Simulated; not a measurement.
# 1T-ZrS2 monolayer in a perpendicular field, part 2 of 2

What dipole does a perpendicular field induce in the 1T-ZrS2 monolayer, and does the gap follow? A positive field points along +c.

Plane-wave DFT, PBE-D3(BJ), built-in PAW.

So far. Step 2 (Relaxing the slab): The lattice constant a goes from 3.680 to 3.648 Å.

### 3. Atoms held, field 0

A sawtooth potential applies the field, turning back in the middle of the vacuum. With the dipole correction the typed value is the field outside the slab. The induced dipole is small, so the SCF threshold is tight.

The cell differs from the one that the last finished run ended in (c 37.351 → 20.917 Å).

The input, input.yaml:

```yaml
crystal:
  lattice:
    - [3.6481554285, 0.0, 0.0]
    - [-1.8240777142, 3.159395278, 0.0]
    - [0.0, 0.0, 20.9174729608]
  atoms:
    - { symbol: S, position: [0.6666666667, 0.3333333333, 0.4302622987] }
    - { symbol: Zr, position: [0.0, 0.0, 0.5] }
    - { symbol: S, position: [0.3333333333, 0.6666666667, 0.5697377013] }
kpoints:
  mp_grid: { grid: [18, 18, 1] }
  band_path:
    path: [[0, 0, 0], [0.5, 0, 0], [0.33333333, 0.33333333, 0], [0, 0, 0]]
    npoints: 16
hamiltonian:
  xc: pbe
  dispersion: d3bj
scf:
  occupations: { method: fermi_dirac, width: 0.02585 }
  convergence: { dr2_threshold: 1.0e-10 }
efield:
  axis: 3
  dipole_correction: true
  ramp_position: 0.97
  ramp_width: 0.06
  amplitude: 0
output:
  dos: { projected: true, e_range: [-6, 5] }
  write_potential: true
  write_density: true
  volumetric_format: npy
  elf: true
```

The run is started by

```bash
> dft run input.yaml --threads 2 --pin off --max-ram 3072MiB --backend cpu --events-out ev --progress --plain --runs-dir out
```

Numbers of over 12 decimals in the logs are rounded to 6 here.

What it wrote:

```text
[...]
Crystal: 3 atoms, lattice volume = 241.094 Å³
Basis set: ecut = 420 eV, 4653 PW (Γ)
Bands: 16, of which v1, the nominal top of the filled ones, is band 12 counted from 1 (11 counted from 0)
Symmetry: 6 space group operations
k-points: 37 of 324 (time reversal used)
[...]
SCF iter   1: F=—  HF=-5993.375294 eV  |F-HF|=—  |Δ(HF+E_count)|=         —  Δρ=8.20e-4  dr2=2.24e-3  ethr=1.77e-3  p=0.000 e·Å  D=1.80e-14 V/Å  ΔV_dip=-0.00 eV  dr2_dipole=3.85e-9  V_vac-E_F(+/−)=5.72/5.72 eV  ⟨swp⟩=8.2  Hψ=3977  notcnv=0
efield: sawtooth ramp at fractional position 0.9700 (set: `efield.ramp_position`, or a place that a band, a saddle search or an elastic batch's reference lends), width 0.0600; the density the first Hamiltonian is built on has a dipole p = 0.000 e·Å; the dipole correction subtracts the counter field D = 1.80e-14 V/Å, which shifts the + side's vacuum level by -0.00 eV against the − side's; the planar-averaged density in the ramp window peaks in size at 7.5e-6 e/Å³
[...]
SCF iter   2: F=—  HF=-5993.375107 eV  |F-HF|=—  |Δ(HF+E_count)|=   1.87e-4  Δρ=4.03e-4  dr2=6.10e-4  ethr=9.34e-6  p=0.000 e·Å  D=3.80e-5 V/Å  ΔV_dip=-0.00 eV  dr2_dipole=7.48e-8  V_vac-E_F(+/−)=5.83/5.83 eV  ⟨swp⟩=2.3  Hψ=1400  notcnv=0
[...]
SCF iter  10: F=-5993.375905 eV  HF=-5993.375905 eV  |F-HF|=1.24e-10  |Δ(HF+E_count)|=  6.97e-10  Δρ=8.05e-8  dr2=1.09e-11  ethr=1.00e-12  p=-0.000 e·Å  D=-1.55e-7 V/Å  ΔV_dip=0.00 eV  dr2_dipole=2.42e-15  V_vac-E_F(+/−)=5.86/5.86 eV  ⟨swp⟩=2.8  Hψ=1324  notcnv=0
SCF 1 converged in 10 iterations: F = -5993.375905 eV  dr2 = 1.09e-11
[...]
NSCF: frozen V_eff on 49 k-points
efield: sawtooth ramp at fractional position 0.9700 (kept from the solve that this one continues, or follows in the run), width 0.0600; the density the first Hamiltonian is built on has a dipole p = -0.000 e·Å; the dipole correction subtracts the counter field D = -1.55e-7 V/Å, which shifts the + side's vacuum level by +0.00 eV against the − side's; the planar-averaged density in the ramp window peaks in size at 3.4e-7 e/Å³
WARN: The output density's exchange-correlation potential varies sharply where the density is thin. Do not read a vacuum level from v_tot or v_xc, or from such a field of the output density. On a cell that repeats whose density bears no net charge and no dipole along the vacuum's axis use v_es (v_loc + v_h of the components); under efield.dipole_correction with no amplitude use v_es + v_field, which holds any externa [...]
SCF converged after 10 iterations
Free energy (F): -5993.375905 eV
[...]
Internal energy: -5993.375905 eV  (E = F + TS)
E sigma→0 (E₀):  -5993.375905 eV
Fermi energy:    -2.094620 eV
Dipole field:    D = -0.000000 V/Å  (p = -0.000000 e·Å, saw-weighted, corrected)
Work function:   Φ+ = 5.8640 eV   Φ− = 5.8640 eV
Levels:          The Fermi level and band energies are counted from a zero that moves with the ramp; work functions are not
[...]
--- Band table (eV; the first three rows and the last of 37) ---
  k-point 0: bands = [... 8 lower, -5.2500, -3.5188, -2.6340, -2.6340, -0.9514, -0.9514, -0.0604, 2.5918]
  k-point 1: bands = [... 8 lower, -5.2304, -3.4332, -2.8635, -2.7342, -0.9060, -0.8307, -0.0160, 2.3978]
  k-point 2: bands = [... 8 lower, -5.1763, -3.4058, -3.2422, -2.9609, -0.8825, -0.5460, 0.1170, 2.0741]
  k-point 36: bands = [... 8 lower, -5.7462, -4.4769, -4.4769, -4.2191, -0.1926, 0.5361, 0.5361, 2.7164]
```

Run time: 9.7 s. Hardware: 2 threads of Arm Neoverse V2, shared host; peak memory 0.49 GiB.

Numbers from this step:

```
gap on the k-mesh                  : 1.104 eV
dipole along the normal            : -1.26e-7 e·Å
gap along the path                 : 1.104 eV
smallest direct gap along the path : 1.683 eV
ionisation energy, upper face      : 6.403 eV
electron affinity, upper face      : 5.299 eV
gap, the smaller of path and mesh  : 1.104 eV
```

Running mean over a fixed 2.8 Å (it still follows the layers) of the planar mean; the ramp of the sawtooth is left out. The electron's electrostatic potential energy less the Fermi level by z:

| z (Å) | electron's electrostatic potential energy less the Fermi level (eV) |
| --- | --- |
| 2.91 | 5.86 |
| 3.34 | 5.86 |
| 3.78 | 5.86 |
| 4.07 | 5.86 |
| 4.50 | 5.86 |
| 4.94 | 5.86 |
| 5.37 | 5.86 |
| 5.81 | 5.85 |
| 6.10 | 5.83 |
| 6.54 | 5.72 |
| 6.97 | 5.27 |
| 7.41 | 4.01 |
| 7.84 | 2.27 |
| 8.28 | 0.384 |
| 8.57 | -0.989 |
| 9.01 | -3.74 |
| 9.44 | -6.56 |
| 9.88 | -8.09 |
| 10.31 | -8.49 |
| 10.60 | -8.49 |
| 11.04 | -8.09 |
| 11.48 | -6.56 |
| 11.91 | -3.74 |
| 12.35 | -0.989 |
| 12.64 | 0.384 |
| 13.07 | 2.27 |
| 13.51 | 4.01 |
| 13.95 | 5.27 |
| 14.38 | 5.72 |
| 14.82 | 5.83 |
| 15.11 | 5.85 |
| 15.54 | 5.86 |
| 15.98 | 5.86 |
| 16.41 | 5.86 |
| 16.85 | 5.86 |
| 17.14 | 5.86 |
| 17.58 | 5.86 |
| 18.01 | 5.86 |

The density of states has structure finer than the step of the table below, so its rows give means over 0.25 eV, whole bins alone (the curve runs from -6 to 2.55 eV). Peaks (eV: height): -3.740: 7.43, -3.550: 10.2, -3.020: 6.90, -2.910: 11.5, -2.770: 6.49, -2.610: 6.20, -0.980: 6.10.

The density of states by energy, zero at the Fermi level of the run, which the smearing sets inside the gap; means over each step:

| energy (eV) | density of states (states/eV a cell) |
| --- | --- |
| -5.00 | 0 |
| -4.75 | 0.758 |
| -4.50 | 1.23 |
| -4.25 | 2.12 |
| -4.00 | 2.70 |
| -3.75 | 3.99 |
| -3.50 | 4.58 |
| -3.25 | 1.35 |
| -3.00 | 6.40 |
| -2.75 | 4.87 |
| -2.50 | 4.09 |
| -2.25 | 1.39 |
| -2.00 | 1.85 |
| -1.75 | 3.58 |
| -1.50 | 3.53 |
| -1.25 | 2.25 |
| -1.00 | 2.38 |
| -0.75 | 0.397 |
| -0.50 | 0.0641 |
| -0.25 | 0 |
| 0.00 | 0 |
| 0.25 | 0 |
| 0.50 | 0.155 |
| 0.75 | 1.29 |
| 1.00 | 1.58 |
| 1.25 | 2.73 |
| 1.50 | 1.99 |
| 1.75 | 1.61 |
| 2.00 | 1.27 |
| 2.25 | 1.95 |

Projected DOS per atom over height of the atomic layer and energy from the Fermi level. Layers: S Zr S from below.

Ten even steps from '0' (0.00 states/eV) to '9' (1.85 states/eV), each cell a mean:
```
181
050
070
191
050
000
000
000
101
606
818
515
424
969
777
858
656
333
111
000
000
000
```
Columns: height of the atomic layer (Å) from 9 to 11.9; rows upwards: energy from the Fermi level (eV) from -5.96 to 2.5.

Electronic bands along the path, in eV, zero at the Fermi level of the run, which the smearing sets inside the gap:

| point | band 9 | band 10 | band 11 | band 12 | band 13 | band 14 | band 15 | band 16 |
| --- | --- | --- | --- | --- | --- | --- | --- | --- |
| Γ | -3.16 | -1.42 | -0.54 | -0.54 | 1.14 | 1.14 | 2.03 | 4.69 |
| halfway | -2.91 | -2.82 | -1.39 | -1.03 | 0.94 | 2.32 | 2.69 | 4.05 |
| M | -2.95 | -2.83 | -1.72 | -1.46 | 0.57 | 2.90 | 3.23 | 5.08 |
| halfway | -2.77 | -2.67 | -2.35 | -1.79 | 1.28 | 2.82 | 2.91 | 4.55 |
| K | -3.65 | -2.38 | -2.38 | -2.12 | 1.90 | 2.63 | 2.63 | 4.81 |
| halfway | -3.23 | -2.49 | -2.08 | -1.05 | 1.55 | 1.82 | 3.02 | 4.05 |
| Γ | -3.16 | -1.42 | -0.54 | -0.54 | 1.14 | 1.14 | 2.03 | 4.69 |

The electronic bands as a text plot (rows in eV, shown from -4.8 to 3.9 only):

```
    3.7 |       +
    3.4 |                   +++
    3.0 |            ++++++++++++++++       +++++++++++
    2.6 |       ++++++++++        ++++++++++           +++
    2.3 |   ++++ ++++                       +++++         +++++
    1.9 |+++   ++                      ++++++++  +++++         ++
    1.6 |   +++                     +++        ++++++++++++++
    1.2 |++++++++++               ++                        +++++
    0.8 |          ++++++      +++
    0.5 |                ++++++
    0.1 |
   -0.3 |
   -0.6 |****                                                ****
   -1.0 |  **********                               ***********
   -1.4 |****** ***************                 ****     *  *****
   -1.7 |      *        *************        ***      *** **
   -2.1 |       *                **  ********       ** ***
   -2.4 |        **                ********************
   -2.8 |       *********************          **
   -3.2 |*******    **      ***      **     ***  ****************
   -3.5 |    ***************   ******  *****       **********
   -3.9 |      *******               ***********************
   -4.3 |******       ***           ***      ***            *****
   -4.6 |                ***********
         Γ                   M           K                      Γ
```

Valence density in the ca plane at fractional y = 0.000, with atoms of Zr within 0.2 Å of it. It is the smooth field of the valence electrons, not physical close to the nuclei.

Ten steps, logarithmic in the rise over the least value, from '0' (0.0 e/Å³) to '9' (3.9 e/Å³), each cell a mean:
```
00000000000000000011237999852210000000000000
00000000000000000012335898743211000000000000
00000000000000000123344565444321000000000000
00000000000000000134444433444432100000000000
00000000000000000134554333455442100000000000
00000000000000000134554333445432100000000000
00000000000000000123444444444432100000000000
00000000000000000112345677643321000000000000
00000000000000000011236999853210000000000000
00000000000000000011237999952110000000000000
```
Columns run along c (16.0 Å, from fractional 0.08 to 0.85 of the cell), rows up along a (3.6 Å). Atoms in or near the plane, at fractional coordinates: Zr at (0.50, 0.00).

Electrostatic potential energy in the ca plane at fractional y = 0.000, with atoms of Zr within 0.2 Å of it. With pseudopotentials it is smooth inside the atoms' cores, unlike the true potential.

Ten even steps from '0' (-38 eV) to '9' (4 eV), each cell a mean:
```
99999999999999999999872000058999999999999999
99999999999999999999875100368999999999999999
99999999999999999999987655688999999999999999
99999999999999999999888888888899999999999999
99999999999999999998888888888899999999999999
99999999999999999998888888888899999999999999
99999999999999999999888767788999999999999999
99999999999999999999986322578999999999999999
99999999999999999999873000168999999999999999
99999999999999999999861000047999999999999999
```
Columns run along c (16.0 Å, from fractional 0.08 to 0.85 of the cell; values clipped at the 3rd and 97th percentile), rows up along a (3.6 Å). Atoms in or near the plane, at fractional coordinates: Zr at (0.50, 0.00).

ELF in the ca plane at fractional y = 0.000, with atoms of Zr within 0.2 Å of it. It is the smooth field of the valence electrons, not physical close to the nuclei.

Values, 6 rows by 16 columns, each cell a mean:
```
0.00 0.00 0.00 0.00 0.00 0.00 0.05 0.11 0.61 0.61 0.11 0.05 0.00 0.00 0.00 0.00
0.00 0.00 0.00 0.00 0.00 0.03 0.29 0.53 0.29 0.29 0.53 0.29 0.03 0.00 0.00 0.00
0.00 0.00 0.00 0.00 0.00 0.09 0.56 0.78 0.42 0.42 0.78 0.56 0.09 0.00 0.00 0.00
0.00 0.00 0.00 0.00 0.00 0.08 0.50 0.75 0.34 0.34 0.75 0.50 0.08 0.00 0.00 0.00
0.00 0.00 0.00 0.00 0.00 0.02 0.19 0.37 0.41 0.41 0.37 0.19 0.02 0.00 0.00 0.00
0.00 0.00 0.00 0.00 0.00 0.00 0.03 0.07 0.59 0.59 0.07 0.03 0.00 0.00 0.00 0.00
```
Columns run along c (16.0 Å, from fractional 0.08 to 0.85 of the cell), rows up along a (3.6 Å). Atoms in or near the plane, at fractional coordinates: Zr at (0.50, 0.00).

The gap is 1.10 eV, with the valence edge 6.40 eV and the conduction edge 5.30 eV under the upper vacuum level.

### 4. Atoms held, field 0.1 V/Å

Edit input.yaml of step 3 so:

```diff
@@ -25,5 +25,4 @@
   ramp_width: 0.06
-  amplitude: 0
+  amplitude: 0.1
 output:
-  dos: { projected: true, e_range: [-6, 5] }
   write_potential: true
@@ -31,2 +30 @@
   volumetric_format: npy
-  elf: true
```

What it wrote:

```text
[...]
Crystal: 3 atoms, lattice volume = 241.094 Å³
Basis set: ecut = 420 eV, 4653 PW (Γ)
Bands: 16, of which v1, the nominal top of the filled ones, is band 12 counted from 1 (11 counted from 0)
Symmetry: 6 space group operations
k-points: 37 of 324 (time reversal used)
[...]
--- Band table (eV; the first three rows and the last of 37) ---
  k-point 0: bands = [... 8 lower, -5.2504, -3.5192, -2.6343, -2.6343, -0.9518, -0.9518, -0.0609, 2.5914]
  k-point 1: bands = [... 8 lower, -5.2308, -3.4336, -2.8639, -2.7345, -0.9063, -0.8311, -0.0165, 2.3965]
  k-point 2: bands = [... 8 lower, -5.1767, -3.4062, -3.2426, -2.9613, -0.8828, -0.5463, 0.1164, 2.0728]
  k-point 36: bands = [... 8 lower, -5.7466, -4.4900, -4.4646, -4.2194, -0.1929, 0.5344, 0.5371, 2.7085]
[key lines of the parts left out:]
SCF converged after 12 iterations
Free energy (F): -5993.377412 eV
Fermi energy:    -2.094961 eV
Dipole field:    D = 0.022629 V/Å  (p = 0.030150 e·Å, saw-weighted, corrected)
```

Elapsed: 11 s, on 2 threads; peak memory 0.47 GiB; 21 s of CPU time.

The dipole is 0.0302 e·Å, and the gap 1.104 eV.

### 5. Single point, field -0.1 V/Å

Edit input.yaml of step 4 so:

```diff
@@ -25,3 +25,3 @@
   ramp_width: 0.06
-  amplitude: 0.1
+  amplitude: -0.1
 output:
```

What it wrote:

```text
[...]
Crystal: 3 atoms, lattice volume = 241.094 Å³
Basis set: ecut = 420 eV, 4653 PW (Γ)
Bands: 16, of which v1, the nominal top of the filled ones, is band 12 counted from 1 (11 counted from 0)
Symmetry: 6 space group operations
k-points: 37 of 324 (time reversal used)
[...]
--- Band table (eV; the first three rows and the last of 37) ---
  k-point 0: bands = [... 8 lower, -5.2504, -3.5192, -2.6343, -2.6343, -0.9518, -0.9518, -0.0609, 2.5914]
  k-point 1: bands = [... 8 lower, -5.2308, -3.4336, -2.8639, -2.7345, -0.9063, -0.8311, -0.0165, 2.3965]
  k-point 2: bands = [... 8 lower, -5.1767, -3.4062, -3.2426, -2.9613, -0.8828, -0.5463, 0.1164, 2.0728]
  k-point 36: bands = [... 8 lower, -5.7466, -4.4900, -4.4646, -4.2194, -0.1929, 0.5344, 0.5371, 2.7085]
[key lines of the parts left out:]
SCF converged after 12 iterations
Free energy (F): -5993.377412 eV
Fermi energy:    -2.094961 eV
Dipole field:    D = -0.022629 V/Å  (p = -0.030150 e·Å, saw-weighted, corrected)
```

Elapsed: 11 s, on 2 threads; peak memory 0.47 GiB.

The dipole is -0.0302 e·Å, and the gap 1.104 eV.

### 6. Response, atoms held

This step: plane-wave DFT, PBE-D3(BJ), built-in PAW; response to a field along the normal, atoms held.

The dipoles give the slope, and the difference of two potentials shows where the field is screened.

This step gave:

```yaml
equivalent_conductor_thickness_p_eps_0ae: 4.733 Å
distance_between_the_outer_atoms: 2.917 Å
```

Table of dipole of the cell by applied field:

| applied field (V/Å) | dipole of the cell (e·Å) |
| --- | --- |
| -0.1000 | -0.0302 |
| 0.0000 | -1.3e-7 |
| 0.1000 | 0.0302 |

Local field over the applied field, running mean. From the potentials at -0.1 and 0.1 V/Å; running mean over 2.5 Å. The local field over applied field by z:

| z (Å) | local field over applied field |
| --- | --- |
| 4.07 | 1.000 |
| 4.36 | 1.000 |
| 4.79 | 0.999 |
| 5.08 | 0.997 |
| 5.52 | 0.993 |
| 5.81 | 0.986 |
| 6.10 | 0.973 |
| 6.54 | 0.933 |
| 6.83 | 0.884 |
| 7.12 | 0.813 |
| 7.55 | 0.673 |
| 7.84 | 0.571 |
| 8.28 | 0.415 |
| 8.57 | 0.315 |
| 8.86 | 0.228 |
| 9.30 | 0.132 |
| 9.59 | 0.0943 |
| 9.88 | 0.0740 |
| 10.31 | 0.0613 |
| 10.60 | 0.0613 |
| 11.04 | 0.0740 |
| 11.33 | 0.0943 |
| 11.62 | 0.132 |
| 12.06 | 0.228 |
| 12.35 | 0.315 |
| 12.64 | 0.415 |
| 13.07 | 0.571 |
| 13.36 | 0.673 |
| 13.80 | 0.813 |
| 14.09 | 0.884 |
| 14.38 | 0.933 |
| 14.82 | 0.973 |
| 15.11 | 0.986 |
| 15.40 | 0.993 |
| 15.83 | 0.997 |
| 16.12 | 0.999 |
| 16.56 | 1.000 |
| 16.85 | 1.000 |

Electrons, planar mean, per unit field. Induced electron density against z:

z (Å), induced electron density (e/Å³ per V/Å) and a bar from the least value:
```
     4.07    0.00000 ###############
     4.50    0.00000 ###############
     4.94    0.00001 ###############
     5.37    0.00002 ###############
     5.81    0.00006 ###############
     6.25    0.00017 ################
     6.68    0.00043 #################
     7.12    0.00105 ###################
     7.55    0.00228 ########################
     7.99    0.00368 ##############################
     8.43    0.00311 ############################
     8.86    0.00084 ##################
     9.30    0.00057 #################
     9.73   -0.00026 ##############
    10.17   -0.00046 #############
    10.75    0.00046 #################
    11.19    0.00026 ################
    11.62   -0.00057 #############
    12.06   -0.00084 ############
    12.49   -0.00311 ##
    12.93   -0.00368 
    13.36   -0.00228 ######
    13.80   -0.00105 ###########
    14.24   -0.00043 #############
    14.67   -0.00017 ##############
    15.11   -0.00006 ###############
    15.54   -0.00002 ###############
    15.98   -0.00001 ###############
    16.41    0.00000 ###############
    16.85    0.00000 ###############
```

The smaller of the gaps on the path and on the k-mesh, counted as 0 under 0.03 eV. The gap stays at 1.10 eV for applied field from -0.1 to 0.1 V/Å.

By hand: between -0.1 and 0.1 V/Å the dipole changes by 0.06030 e·Å, a slope of 0.3015 e·Å²/V. A perfect conductor of thickness t has p = ε₀AEt, so t = 180.95 × 0.3015 / 11.526 = 4.73 Å (e/ε₀ = 180.95 V·Å, A in Å²).

The induced dipole is that of a conductor 4.73 Å thick.

### 7. Summary of results

* gap without field: 1.10 eV
* ionisation energy, upper face: 6.40 eV
* electron affinity, upper face: 5.30 eV
* equivalent conductor thickness, atoms held: 4.73 Å

In words: The induced dipole equals that of a perfect conductor 4.73 Å thick, while the outer atoms lie 2.92 Å apart; an out-of-plane ε follows only once a thickness t is chosen, by 1 − 1/ε = 4.73 Å / t. The gap stays within 0.01 eV of 1.10 eV over the fields run, up to 0.1 V/Å in size. Semilocal functionals give gaps that are too small, and excitons are not included. Spin-orbit coupling is left out.

[Logs are printed without paths, hosts, clocks, repeated set-up lines and the standing remarks that a program may print on its own settings, such as how far it seeks lower states.]

[Hosts, paths, dates, database ids (printed as entryN), source tags and the programs' standing remarks are cut or masked in the printed files.]

[Maps of the electrostatic potential energy from the program leave out the sawtooth potential of an applied field or a dipole correction, so their vacuum need not be flat; planar profiles and work functions include it.]
